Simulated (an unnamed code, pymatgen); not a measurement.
# From a powder pattern to the unit cell

The list is the powder pattern of one crystalline phase, taken with Cu Kα (mean) X-rays, λ = 1.54184 Å. It contains Cu and Cr.

The pattern is calculated, not measured: kinematic powder X-ray diffraction, neutral independent atoms without anomalous dispersion, Lorentz-polarisation factor of an unpolarised beam without monochromator (pymatgen; isotropic B of 0.98 Å² (Cu) and 0.99 Å² (Cr)). In this Laue class inequivalent planes fall at the same angle; a line is named by one strong member, which may differ between radiations. Listed are lines of intensity 1 or more between 10° and 80°.

| 2θ (°) | I |
| --- | --- |
| 13.363 | 4.0 |
| 26.911 | 1.0 |
| 40.857 | 42.7 |
| 41.886 | 1.0 |
| 44.159 | 100.0 |
| 50.492 | 62.9 |
| 71.861 | 17.1 |
| 76.501 | 13.5 |

Q: What are the crystal system, the lattice parameters and the possible space groups?

The lines index on hexagonal axes, where 1/d² = 4(h² + hk + k²)/(3a²) + l²/c². Least squares over the listed lines gives 4/(3a²) = 0.214972 and 1/c² = 0.022776 Å⁻².

| 2θ (°) | 1/d² obs | hkl | 1/d² calc |
| --- | --- | --- | --- |
| 13.363 | 0.02278 | 001 | 0.02278 |
| 26.911 | 0.09110 | 002 | 0.09110 |
| 40.857 | 0.20499 | 003 | 0.20498 |
| 41.886 | 0.21497 | 100 | 0.21497 |
| 44.159 | 0.23774 | 101 | 0.23775 |
| 50.492 | 0.30608 | 012 | 0.30608 |
| 71.861 | 0.57938 | 104 | 0.57939 |
| 76.501 | 0.64492 | 110 | 0.64492 |

Cell: a = 2.4905 Å, c = 6.6261 Å; volume 35.6 Å³.

In the true structure no condition holds for general hkl: the lattice is primitive. The space group sets no further condition on zones or rows. Absences alone leave P3, P-3, P312, P321, P3m1, P31m, P-31m, P-3m1, P6, P-6, P6/m, P622, P6mm, P-6m2, P-62m and P6/mmm; intensities must choose among them.

The lines alone don't give the cell's content. In the model, 1 formula unit of Cr2Cu fills the cell, 11.9 Å³ a site, density 7.82 g/cm³.

The structure behind the pattern is Cr₂Cu in P-3m1 (no. 164):

| site | atom | x | y | z |
| --- | --- | --- | --- | --- |
| 1a | Cu | 0 | 0 | 0 |
| 2d | Cr | 2/3 | 1/3 | 0.3336 |

A made-up structure: cell and coordinates come from a PBE relaxation of a made-up starting structure.

Measured cost of the runs behind these results (Cr2Cu), all on 4 threads of Intel Xeon Platinum 8375C at 2.90GHz (Ice Lake), shared host:

| program | run | level | atoms | k-mesh | cutoff | wall time |
| --- | --- | --- | --- | --- | --- | --- |
| pymatgen | X-ray powder pattern | – | – | – | – | 1.1 s |
| unnamed code | cell relaxation | PBE, spin-polarised | 3 | 12×12×5 | 420 eV | 21 s |

[A formula made up here can match a known compound.]
